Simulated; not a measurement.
## Changed inputs in constrained RPA: PtI2 (1T sheet)

Wanted: the sensitivity and cost of U and J for PtI2 (1T sheet).

Method: constrained RPA on LDA, plane waves, PAW.

### 1. Starting point

The cell holds 3 atoms: 1 Pt and 2 I. Its edges and angles: a = 3.917 Å, b = 3.917 Å, c = 30.889 Å, α = 90.0°, β = 90.0°, γ = 120.0°. Vacuum lies along c.

The structure was relaxed with LDA. The structure was generated from a model, not taken from a measurement. The runs that relaxed it are not among those shown. The program's search for lower electronic states was switched off, so nothing shows that the state found is the lowest. Spin-orbit coupling is left out unless a step names it. The default PAW set here is soft_2. Its files were made with PBE. The Coulomb interaction is cut off across the vacuum.

### 2. Base: Pt d + anion p, bands v10 to c1, 6×6×1 mesh, medium accuracy

Constrained RPA screens the interaction with every transition except those inside the target bands, which a later many-body model would treat itself.

The input, input.yaml:

```yaml
crystal:
  lattice:
    - [0.0, 2.76964153, 2.76964153]
    - [2.76964153, -2.76964153, 0.0]
    - [17.8337494, 17.8337494, -17.8337494]
  atoms:
    - { symbol: Pt, position: [0.0, 0.0, 0.3163667536] }
    - { symbol: I, position: [0.3333333333, 0.6666666667, 0.3660497209] }
    - { symbol: I, position: [0.6666666667, 0.3333333333, 0.2666837862] }
  periodic: [true, true, false]
kpoints:
  mp_grid: { grid: [6, 6, 1] }
hamiltonian:
  xc: lda
scf:
  occupations: { method: gaussian, width: 0.08 }
  n_extra_bands: 19
  max_iter: 150
  lower_state_search: "off"
output:
  crpa:
    kmesh: [6, 6, 1]
    target_bands: [v10, c1]
    projections: [{ species: Pt, l: d, shell: 5 }, { species: I, l: p, shell: 5 }]
  local_orbitals:
    kmesh: [12, 12, 1]
    orbitals: [{ species: Pt, l: d, shell: 5 }, { species: I, l: p, shell: 5 }]
    window: { bands: [v10, c1] }
    seedname: lo
```

Command:

```console
dft run input.yaml --threads 4 --pin off --max-ram 14745MiB --backend cpu --events-out ev --progress --plain --runs-dir out
```

Numbers of over 12 decimals in the logs are rounded to 6 here.

The log of the run:

```text
scf.n_extra_bands = 19 over 26 filled bands (N_el = 52.0): the run solves 45 bands
Engine: dft, aarch64-unknown-linux-gnu
Pseudopotentials: kind: paw
Pseudopotential: Pt, paw, valence charge 18, recommended cutoff 420 eV (normal), Pt.paw
Pseudopotential: I, paw, valence charge 17, recommended cutoff 420 eV (normal), I.paw
Functional definition: SPW92
  exchange = slater_x
  correlation = pw_c
Crystal: 3 atoms, lattice volume = 410.403 Å³
Basis set: ecut = 420 eV, 8095 PW (Γ)
Bands: 45, of which v1, the nominal top of the filled ones, is band 26 counted from 1 (25 counted from 0)
Symmetry: 12 space group operations
Space group: P-3m1 (ITA 164), of the structure as read, at distance tolerance 7.4e-5 Å
k-points: 7 of 36
Non-local potential: Pt, projectors of the file, l = 0: 3, l = 1: 2, l = 2: 2, l = 3: 1
Non-local potential: I, projectors of the file, l = 0: 2, l = 1: 2, l = 2: 2, l = 3: 2
PAW form: soft (Blöchl's): semilocal exchange-correlation on the pseudo side does not see the compensation charge
PAW frozen core: Pt, regenerated for the run's functional, and the local potential with it (the file was generated under x = pbe(κ = 0.804, μ = 0.219515), c = pbe(β = 0.066725))
PAW frozen core: I, regenerated for the run's functional, and the local potential with it (the file was generated under x = pbe(κ = 0.804, μ = 0.219515), c = pbe(β = 0.066725))
PAW one-centre angular grid: Pt, 590 points (default); XC on 64 Gauss nodes
PAW one-centre angular grid: I, 590 points (default); XC on 64 Gauss nodes
Initial density: superposition of atomic densities (neutral atoms: chi_scale 0, normalization atom), corrected by the library's trained network
Initial wavefunctions: pseudopotential atomic-orbital guess
Functional: x = slater, c = lda
SCF iter   1: F=—  HF=-26956.311605 eV  |F-HF|=—  |Δ(HF+E_count)|=         —  Δρ=3.07e-3  dr2=2.74e-2  ethr=1.77e-3  ⟨swp⟩=12.9  Hψ=2247  notcnv=0  defer=59
preconditioner: auto → LDOS  [metal: Δε(μ)=0.056 eV  Ē_g=12.432 eV  σ=0.080 eV  W_gap=0.34  n_scr=48 (ndim 8)  ℏωp=9.0 eV  f_vac=0.770  D(μ)=3.81/eV (n_scr^D=12)  β→1.0]
SCF iter   2: F=—  HF=-26956.302370 eV  |F-HF|=—  |Δ(HF+E_count)|=   9.24e-3  Δρ=1.13e-3  dr2=8.74e-3  ethr=5.27e-5  ⟨swp⟩=3.1  Hψ=672  notcnv=0  defer=90
SCF iter   3: F=—  HF=-26956.300875 eV  |F-HF|=—  |Δ(HF+E_count)|=   1.49e-3  Δρ=7.27e-4  dr2=2.57e-3  ethr=1.68e-5  ⟨swp⟩=3.0  Hψ=478  notcnv=0  defer=90
SCF iter   4: F=—  HF=-26956.300625 eV  |F-HF|=—  |Δ(HF+E_count)|=   2.50e-4  Δρ=4.10e-4  dr2=1.02e-3  ethr=4.94e-6  ⟨swp⟩=3.3  Hψ=459  notcnv=0  defer=90
SCF iter   5: F=—  HF=-26956.300556 eV  |F-HF|=—  |Δ(HF+E_count)|=   6.87e-5  Δρ=1.87e-4  dr2=2.79e-4  ethr=1.97e-6  ⟨swp⟩=2.4  Hψ=297  notcnv=0  defer=90
[...]
cRPA screening: q 30/36 (q-point 16)
cRPA screening: q 34/36 (q-point 17)
cRPA screening: q 36/36 (q-point 22)
SCF converged after 9 iterations
Free energy (F): -26956.300602 eV
Harris-Foulkes:  -26956.300602 eV  (|F-HF|=2.32e-9)
Internal energy: -26956.288598 eV  (E = F + TS)
E sigma→0 (E₀):  -26956.294600 eV
Entropy (-TS):   -0.012004 eV (-4.001 meV/atom)
Fermi energy:    -4.677533 eV
--- Per-component energies (eV) ---
  E_band       = -1803.912497
  E_kinetic    = 1021.574476
  E_local      = -119465.632485  (includes V_loc(G=0)·N_el)
  E_nonlocal   = 36.278470
  E_hartree    = 59148.316768
  E_xc         = -515.203409
  E_vxc        = -560.313396  (∫ρ·V_xc dr)
  E_paw        = -18496.914392  (= ΣΔE_a)
  E_vpaw       = -1132.473139  (= ΣTr[D̂ρ^β])
  E_aug_tail   = 0.000288  (compensation charges beyond the density's cutoff)
  E_ewald      = 51313.265387
  E_core_change = 2.026300  (= ΣΔE_core)
  E_smearing   = -0.012004  (= −TS)
  E_closure    = 0.000000  (closes the sum)
  Σ components = -26956.300602   (vs F -26956.300602, Δ=0.00e0)
--- Band table (eV; the first three rows and the last of 7) ---
  k-point 0: bands = [... 22 lower, -7.2404, -6.4968, -6.4968, -3.9501, -3.9501, -1.9908, -1.0788, -0.5655, ... 15 higher]
  k-point 1: bands = [... 22 lower, -7.1623, -6.4060, -6.3878, -4.9354, -4.2068, -1.1950, -0.5335, -0.2650, ... 15 higher]
  k-point 2: bands = [... 22 lower, -7.7284, -6.7924, -6.6719, -4.7355, -4.2724, -2.2039, -0.3015, 0.4463, ... 15 higher]
  k-point 6: bands = [... 22 lower, -7.5346, -6.7725, -6.7725, -4.8552, -4.8552, -1.7377, 0.8519, 0.8519, ... 15 higher]
  the weakly bound empty levels are not read free of the cell's end (no_gap_told)
--- cRPA (band scheme, projected local orbitals): target bands 17..27 (1-based), 11 Wannier function(s), 6×6×1 mesh, 54 bands' worth read of 59 solved, ecut_chi 136.0 eV, v(q+G=0) probe_charge, pair densities all_electron ---
  χ-basis size per q: N_G = 1464..1489
  window electrons = 20.0000, filled by tetrahedron_uncorrected; constrained ε̄⁻¹(q = 0, 0) head = 0.701100; min gauge Gram eig = 0.5985
  Kanamori averages over each shell's own Wannier functions (sites counted from 0, functions from 1):
  Each shell's averages of U are screened by what lies outside the whole window alone: parameters of one model of all the shells.
    Site 0, 5D, 5 of 5 d orbitals (Wannier functions 1, 2, 3, 4, 5; wannier90's mr 1, 2, 3, 4, 5):
      screened: U = 5.2072 eV, U' = 4.3400 eV, J = 0.4248 eV
      screened, to within: U = 1.5e-2 eV, U' = 1.5e-2 eV, J = 7.5e-4 eV
      bare: V = 15.1104 eV, V' = 13.9170 eV, J = 0.5866 eV
    Site 1, 5P, 3 of 3 p orbitals (Wannier functions 6, 7, 8; wannier90's mr 1, 2, 3):
      screened: U = 4.2482 eV, U' = 3.5031 eV, J = 0.3411 eV
      screened, to within: U = 9.6e-3 eV, U' = 9.6e-3 eV, J = 9.3e-4 eV
      bare: V = 10.2321 eV, V' = 8.9901 eV, J = 0.5584 eV
    Site 2, 5P, 3 of 3 p orbitals (Wannier functions 9, 10, 11; wannier90's mr 1, 2, 3):
      screened: U = 4.2482 eV, U' = 3.5031 eV, J = 0.3411 eV
      screened, to within: U = 9.6e-3 eV, U' = 9.6e-3 eV, J = 9.3e-4 eV
      bare: V = 10.2321 eV, V' = 8.9901 eV, J = 0.5584 eV
  Hermiticity witness max|P − P†| over intra, direct and exchange elements: 1.60e-14 eV (screened), 8.06e-17 eV (bare)
  Reality witness max|Im| over intra, direct and exchange elements: 1.98e-12 eV (screened), 5.90e-12 eV (bare)
```

Elapsed: 18 min, on 4 threads of Arm Neoverse V2, shared host; peak memory 3.1 GiB; 70 min of CPU time.

Reading the cycles: dr2 is the Hartree energy of the density residual (eV), the measure of convergence; HF is the Harris–Foulkes estimate of the energy, which meets the free energy F at convergence.

Numbers from this step:

| Property | Result |
| --- | --- |
| U | 5.207 eV |
| U prime (inter-orbital) | 4.340 eV |
| J | 0.4248 eV |
| bare V | 15.11 eV |
| bare J | 0.5866 eV |
| stated bound on U | 0.01478 eV |
| U over bare V | 0.3446 |
| electrons in the window | 20.00 |
| head of the constrained inverse dielectric matrix | 0.7011 |
| least eigenvalue of the projection's overlap | 0.5985 |
| target functions | 11 |
| bands in the sums | 54 |
| r.m.s. miss of the model bands | 2.76e-4 eV |
| width of the target bands | 7.703 eV |
| weight of the projected orbitals in the window | 0.9481 |

On the Pt d shell, screening brings the on-site interaction from 15.1 eV down to U = 5.21 eV.

### 3. Changed: 3×3×1 mesh

input.yaml, the sections that differ from step 2:

```yaml
output:
  crpa:
    kmesh: [3, 3, 1]
    target_bands: [v10, c1]
    projections: [{ species: Pt, l: d, shell: 5 }, { species: I, l: p, shell: 5 }]
# crystal, kpoints, hamiltonian, scf: as in step 2
```

The log of the run:

```text
[...]
Crystal: 3 atoms, lattice volume = 410.403 Å³
Basis set: ecut = 420 eV, 8095 PW (Γ)
Bands: 45, of which v1, the nominal top of the filled ones, is band 26 counted from 1 (25 counted from 0)
[... 1 set-up line as in the run before ...]
[...]
k-points: 7 of 36
[...]
SCF iter   1: F=—  HF=-26956.311605 eV  |F-HF|=—  |Δ(HF+E_count)|=         —  Δρ=3.07e-3  dr2=2.74e-2  ethr=1.77e-3  ⟨swp⟩=12.9  Hψ=2247  notcnv=0  defer=59
[...]
SCF iter   9: F=-26956.300602 eV  HF=-26956.300602 eV  |F-HF|=2.32e-9  |Δ(HF+E_count)|=   6.79e-8  Δρ=1.08e-6  dr2=8.57e-9  ethr=1.92e-10  ⟨swp⟩=21.6  Hψ=2438  notcnv=0
SCF 1 converged in 9 iterations: F = -26956.300602 eV  dr2 = 8.57e-9
[...]
NSCF: frozen V_eff on 3 k-points
[...]
cRPA screening: q 1/9
cRPA screening: q 2/9
cRPA screening: q 6/9 (q-point 5)
cRPA screening: q 8/9 (q-point 6)
SCF converged after 9 iterations
[...]
k-point 2: bands = [... 22 lower, -7.7284, -6.7924, -6.6719, -4.7355, -4.2724, -2.2039, -0.3015, 0.4463, ... 15 higher]
  k-point 6: bands = [... 22 lower, -7.5346, -6.7725, -6.7725, -4.8552, -4.8552, -1.7377, 0.8519, 0.8519, ... 15 higher]
  the weakly bound empty levels are not read free of the cell's end (no_gap_told)
[...]
χ-basis size per q: N_G = 1474..1487
[...]
screened: U = 4.9701 eV, U' = 4.1036 eV, J = 0.4249 eV
      screened, to within: U = 2.1e-2 eV, U' = 2.1e-2 eV, J = 9.3e-4 eV
      bare: V = 15.1706 eV, V' = 13.9744 eV, J = 0.5876 eV
    Site 1, 5P, 3 of 3 p orbitals (Wannier functions 6, 7, 8; wannier90's mr 1, 2, 3):
      screened: U = 4.1047 eV, U' = 3.3477 eV, J = 0.3464 eV
      screened, to within: U = 1.2e-2 eV, U' = 1.2e-2 eV, J = 1.6e-3 eV
      bare: V = 10.3983 eV, V' = 9.1403 eV, J = 0.5649 eV
    Site 2, 5P, 3 of 3 p orbitals (Wannier functions 9, 10, 11; wannier90's mr 1, 2, 3):
      screened: U = 4.1047 eV, U' = 3.3477 eV, J = 0.3464 eV
      screened, to within: U = 1.2e-2 eV, U' = 1.2e-2 eV, J = 1.6e-3 eV
      bare: V = 10.3983 eV, V' = 9.1403 eV, J = 0.5649 eV
[...]
[key lines of the parts left out:]
Free energy (F): -26956.300602 eV
Fermi energy:    -4.677533 eV
```

Wall time 2.1 min (4 threads); peak memory 2.5 GiB.

Numbers from this step:

```yaml
u: 4.970 eV
u_prime_inter_orbital: 4.104 eV
j: 0.4249 eV
bare_v: 15.17 eV
bare_j: 0.5876 eV
stated_bound_on_u: 0.02040 eV
u_over_bare_v: 0.3276
electrons_in_the_window: 20.00
head_of_the_constrained_inverse_dielectric_matrix: 0.6113
least_eigenvalue_of_the_projection_s_overlap: 0.6191
target_functions: 11
bands_in_the_sums: 54
width_of_the_target_bands: 7.703 eV
weight_of_the_projected_orbitals_in_the_window: 0.9481
```

On the Pt d shell, screening brings the on-site interaction from 15.2 eV down to U = 4.97 eV.

### 4. Changed: spin-orbit coupling, which the program doesn't serve

This step: constrained RPA on LDA with spin-orbit coupling, plane waves, PAW.

input.yaml: that of step 3 with these lines changed.

```diff
@@ -19,5 +19,8 @@
   lower_state_search: "off"
+magnetization:
+  noncollinear: true
+  spin_orbit: true
 output:
   crpa:
-    kmesh: [3, 3, 1]
+    kmesh: [6, 6, 1]
     target_bands: [v10, c1]
```

The log of the run:

```text
Error: output.crpa with magnetization.noncollinear: true — the cRPA pipeline runs scalar-band solve channels only (unpolarised or collinear) — spinor oscillator elements are not implemented; use a collinear or unpolarised deck, or drop the output.crpa: request
```

It took 0.02 s on 4 threads; peak memory 0.034 GiB.

The program refused the input before any cycle.

The program's message: “Error: output.crpa with magnetization.noncollinear: true — the cRPA pipeline runs scalar-band solve channels only (unpolarised or collinear) — spinor oscillator elements are not implemented; use a col …”

The fault put into this input: spin-orbit coupling, which the program doesn't serve.

### 5. Changed: potentials

This step: constrained RPA on LDA, plane waves, PAW.

input.yaml: that of step 4 with these lines changed.

```diff
@@ -14,2 +14,3 @@
   xc: lda
+  pseudopotentials: { kind: paw, source: dft }
 scf:
@@ -19,5 +20,2 @@
   lower_state_search: "off"
-magnetization:
-  noncollinear: true
-  spin_orbit: true
 output:
```

The log of the run:

```text
[...]
Crystal: 3 atoms, lattice volume = 410.403 Å³
Basis set: ecut = 570 eV, 12811 PW (Γ)
Bands: 45, of which v1, the nominal top of the filled ones, is band 26 counted from 1 (25 counted from 0)
[... 1 set-up line as in the run before ...]
[...]
k-points: 7 of 36
[...]
iter 1 solved again at ethr=1.21e-3 eV; its pass at ethr=3.10e-3 eV (dr2=6.27e-1 eV) is discarded
[...]
screened: U = 4.2446 eV, U' = 3.4993 eV, J = 0.3410 eV
      screened, to within: U = 1.3e-2 eV, U' = 1.3e-2 eV, J = 1.6e-3 eV
      bare: V = 10.2327 eV, V' = 8.9897 eV, J = 0.5587 eV
    Site 2, 5P, 3 of 3 p orbitals (Wannier functions 9, 10, 11; wannier90's mr 1, 2, 3):
      screened: U = 4.2446 eV, U' = 3.4993 eV, J = 0.3410 eV
      screened, to within: U = 1.3e-2 eV, U' = 1.3e-2 eV, J = 1.6e-3 eV
      bare: V = 10.2327 eV, V' = 8.9897 eV, J = 0.5587 eV
[...]
[key lines of the parts left out:]
SCF converged after 10 iterations
Free energy (F): -26988.529390 eV
Fermi energy:    -4.675478 eV
```

Wall time 25 min (4 threads); peak memory 4.6 GiB.

This step gave:

```yaml
u: 5.201 eV
u_prime_inter_orbital: 4.335 eV
j: 0.4241 eV
bare_v: 15.11 eV
bare_j: 0.5862 eV
stated_bound_on_u: 0.02105 eV
u_over_bare_v: 0.3443
electrons_in_the_window: 20.00
head_of_the_constrained_inverse_dielectric_matrix: 0.7007
least_eigenvalue_of_the_projection_s_overlap: 0.6026
target_functions: 11
bands_in_the_sums: 54
width_of_the_target_bands: 7.709 eV
weight_of_the_projected_orbitals_in_the_window: 0.9486
```

On the Pt d shell, screening brings the on-site interaction from 15.1 eV down to U = 5.20 eV.

### 6. Changed: strain -1.5%

The cell differs from the one that the last finished run ended in (a 3.917 → 3.858 Å, b 3.917 → 3.858 Å).

input.yaml: that of step 5 with these lines changed.

```diff
@@ -2,4 +2,4 @@
   lattice:
-    - [0.0, 2.76964153, 2.76964153]
-    - [2.76964153, -2.76964153, 0.0]
+    - [0.0, 2.728096907, 2.728096907]
+    - [2.728096907, -2.728096907, 0.0]
     - [17.8337494, 17.8337494, -17.8337494]
@@ -14,3 +14,2 @@
   xc: lda
-  pseudopotentials: { kind: paw, source: dft }
 scf:
@@ -25 +24,6 @@
     projections: [{ species: Pt, l: d, shell: 5 }, { species: I, l: p, shell: 5 }]
+  local_orbitals:
+    kmesh: [12, 12, 1]
+    orbitals: [{ species: Pt, l: d, shell: 5 }, { species: I, l: p, shell: 5 }]
+    window: { bands: [v10, c1] }
+    seedname: lo
```

The log of the run:

```text
[...]
Crystal: 3 atoms, lattice volume = 398.184 Å³
Basis set: ecut = 420 eV, 7831 PW (Γ)
Bands: 45, of which v1, the nominal top of the filled ones, is band 26 counted from 1 (25 counted from 0)
[... 1 set-up line as in the run before ...]
[...]
k-points: 7 of 36
[...]
screened: U = 4.2179 eV, U' = 3.4744 eV, J = 0.3413 eV
      screened, to within: U = 9.5e-3 eV, U' = 9.5e-3 eV, J = 9.4e-4 eV
      bare: V = 10.2405 eV, V' = 8.9987 eV, J = 0.5599 eV
    Site 2, 5P, 3 of 3 p orbitals (Wannier functions 9, 10, 11; wannier90's mr 1, 2, 3):
      screened: U = 4.2179 eV, U' = 3.4744 eV, J = 0.3413 eV
      screened, to within: U = 9.5e-3 eV, U' = 9.5e-3 eV, J = 9.4e-4 eV
      bare: V = 10.2405 eV, V' = 8.9987 eV, J = 0.5599 eV
[...]
[key lines of the parts left out:]
SCF converged after 8 iterations
Free energy (F): -26956.278891 eV
Fermi energy:    -4.585667 eV
```

Run time: 21 min. Hardware: 4 threads; peak memory 2.7 GiB; 84 min of CPU time.

This step gave:

| Item | Value |
| --- | --- |
| U | 5.158 eV |
| U prime (inter-orbital) | 4.294 eV |
| J | 0.4232 eV |
| bare V | 15.07 eV |
| bare J | 0.5843 eV |
| stated bound on U | 0.01410 eV |
| U over bare V | 0.3422 |
| electrons in the window | 20.00 |
| head of the constrained inverse dielectric matrix | 0.6966 |
| least eigenvalue of the projection's overlap | 0.5866 |
| target functions | 11 |
| bands in the sums | 54 |
| r.m.s. miss of the model bands | 3.49e-4 eV |
| width of the target bands | 8.035 eV |
| weight of the projected orbitals in the window | 0.9466 |

On the Pt d shell, screening brings the on-site interaction from 15.1 eV down to U = 5.16 eV.

### 7. Side by side

Times are wall times on 4 threads of Arm Neoverse V2, shared host, good to a factor of about two.

```tsv
run	bare V (eV)	U (eV)	J (eV)	bound on U (eV)	width (eV)	time
target window	15.11	5.207	0.425	0.0148	7.70	18 min
3×3×1 mesh	15.17	4.970	0.425	0.0204	7.70	2.1 min
potentials	15.11	5.201	0.424	0.0211	7.71	25 min
strain -1.5%	15.07	5.158	0.423	0.0141	8.03	21 min
```

### 8. Outcome

```
target window : U 5.21 eV, J 0.42 eV
3×3×1 mesh    : U 4.97 eV, J 0.42 eV
potentials    : U 5.20 eV, J 0.42 eV
strain -1.5%  : U 5.16 eV, J 0.42 eV
```

**Reading.** 3×3×1 mesh moves U by −0.24 eV at 0.11 times the time. Potentials moves U by −0.01 eV (within the solver's bounds, for the mean over orbitals). Strain -1.5% moves U by −0.05 eV. The printed bound covers the solver alone, not the mesh, and no denser mesh than the base was run. The parent state is non-magnetic and the interaction static (zero frequency); U depends on the window and the orbitals, so it belongs to this model alone. Spin-orbit coupling, which is strong for atoms this heavy, is left out. A window that holds the anion p bands defines a model with explicit ligands; its U belongs to that model and is not the U of DFT+U.

[Paths, hosts, dates, memory and timing lines, banners, echoed tables and standing remarks are left out of the program output.]

[Logs are printed without paths, hosts, clocks, repeated set-up lines and the standing remarks that a program may print on its own settings, such as how far it seeks lower states.]

[Runs of the session that timed out or met a known fault of the program may be left out.]

[Hosts, paths, dates, database ids (printed as entryN), source tags and the programs' standing remarks are cut or masked in the printed files.]
